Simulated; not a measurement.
Computed results, one entry a study.

```json
{"subject": "Co2P2Ir: relaxing a made-up structure", "lattice_ang": [[-1.8631, 1.8631, 4.3709], [1.8631, -1.8631, 4.3709], [1.8631, 1.8631, -4.3709]], "atoms": [["Ir", 1.0, 1.0, 0.0], ["Co", 0.25, 0.75, 0.5], ["Co", 0.75, 0.25, 0.5], ["P", 0.3806, 0.3806, 0.0], ["P", 0.6194, 0.6194, 0.0]], "method": "DFT, PBE, plane-wave PAW, files of the set soft_1, scalar-relativistic, ferromagnetic start, cell and ions relaxed at zero pressure; PAW set soft_1", "program": "unnamed code", "settings": "cutoff 420 eV, 10×10×10 k-mesh, Fermi-Dirac occupations, smearing width 0.05 eV, collinear spin, PAW set soft 1, starting moments 0.6 2 2 0 0 μB", "cost": "1 run, 74 s in all on 4 threads of Arm Neoverse V1, shared host (the runs of this entry)", "notes": "The program’s warnings: seeded moment not kept. Spin-orbit coupling is left out, which can matter for elements this heavy.", "results": {"space_group_relaxed": "I4/mmm", "conventional_cell": "a = 3.726, b = 3.726, c = 8.742 Å; α = 90.0°, β = 90.0°, γ = 90.0°", "volume_per_atom": "12.14 Å³ (guess 10.95)", "total_moment": "0.00 μB in the cell of 5 atoms"}}
```

[Logs are printed without paths, hosts, clocks, repeated set-up lines and the standing remarks that a program may print on its own settings, such as how far it seeks lower states.]

[Hosts, paths, dates, database ids (printed as entryN), source tags and the programs' standing remarks are cut or masked in the printed files.]
